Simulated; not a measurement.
# Calculated records

### (ZnO)1(SiC)3 [0001] superlattice, started as wurtzite: from the cell to its phonons

The structure is trigonal, space group P3m1 (No. 156). The conventional cell has a = 3.136 Å, b = 3.136 Å, c = 10.559 Å, α = 90.00°, β = 90.00°, γ = 120.00°. Nearest to C lie 4 Si at 1.85 to 1.93 Å. Nearest to C lie 4 Si at 1.86 to 1.93 Å. C has 1 Si at 1.85 Å and 3 Zn at 1.92 Å nearest. Nearest to O lie 3 Si at 1.88 Å. Nearest to Si lie 1 C at 1.85 Å and 3 O at 1.88 Å. Nearest to Si lie 4 C at 1.86 to 1.93 Å. Farther neighbours and most contacts between anions are not listed.

```yaml
method: DFT PBEsol, scalar-relativistic, plane waves, PAW
program: unnamed code
settings_of_one_run: cutoff 420 eV, 15×15×4 k-mesh, Methfessel-Paxton occupations, smearing width 0.2 eV
cost: 4 runs, 3.1 min in all on 8 threads of Arm Neoverse V2, shared host (the runs of this entry)
notes: The structure was built from a prototype and need not be the compound’s stable phase. With no gap, or one that is small against the smearing, the frequencies hang on the k mesh and the smearing, most of all near Kohn anomalies. The starting cell was built on a prototype and not taken from a measurement, so the phase need not exist. These are harmonic frequencies at zero temperature: anharmonic shifts, linewidths and thermal expansion are left out.
space_group_after_relaxation_within_0p01_a: P3m1
volume_per_atom: 11.2 Å³
electronic_character: no gap on this mesh
highest_optical_mode_at_the_zone_centre_no_lo_to_term: 867 cm⁻¹
lowest_optical_zone_centre_mode: 80.3 cm⁻¹
imaginary_modes_at_gamma_the_only_wavevector_solved: none
```

The structure is stable against zone-centre distortions, since no mode there is imaginary; other wavevectors were not solved, so zone-boundary instabilities are untested. The optical modes at Γ span 80 to 867 cm⁻¹.

[Logs are printed without paths, hosts, clocks, repeated set-up lines and the standing remarks that a program may print on its own settings, such as how far it seeks lower states.]

[Hosts, paths, dates, database ids (printed as entryN), source tags and the programs' standing remarks are cut or masked in the printed files.]
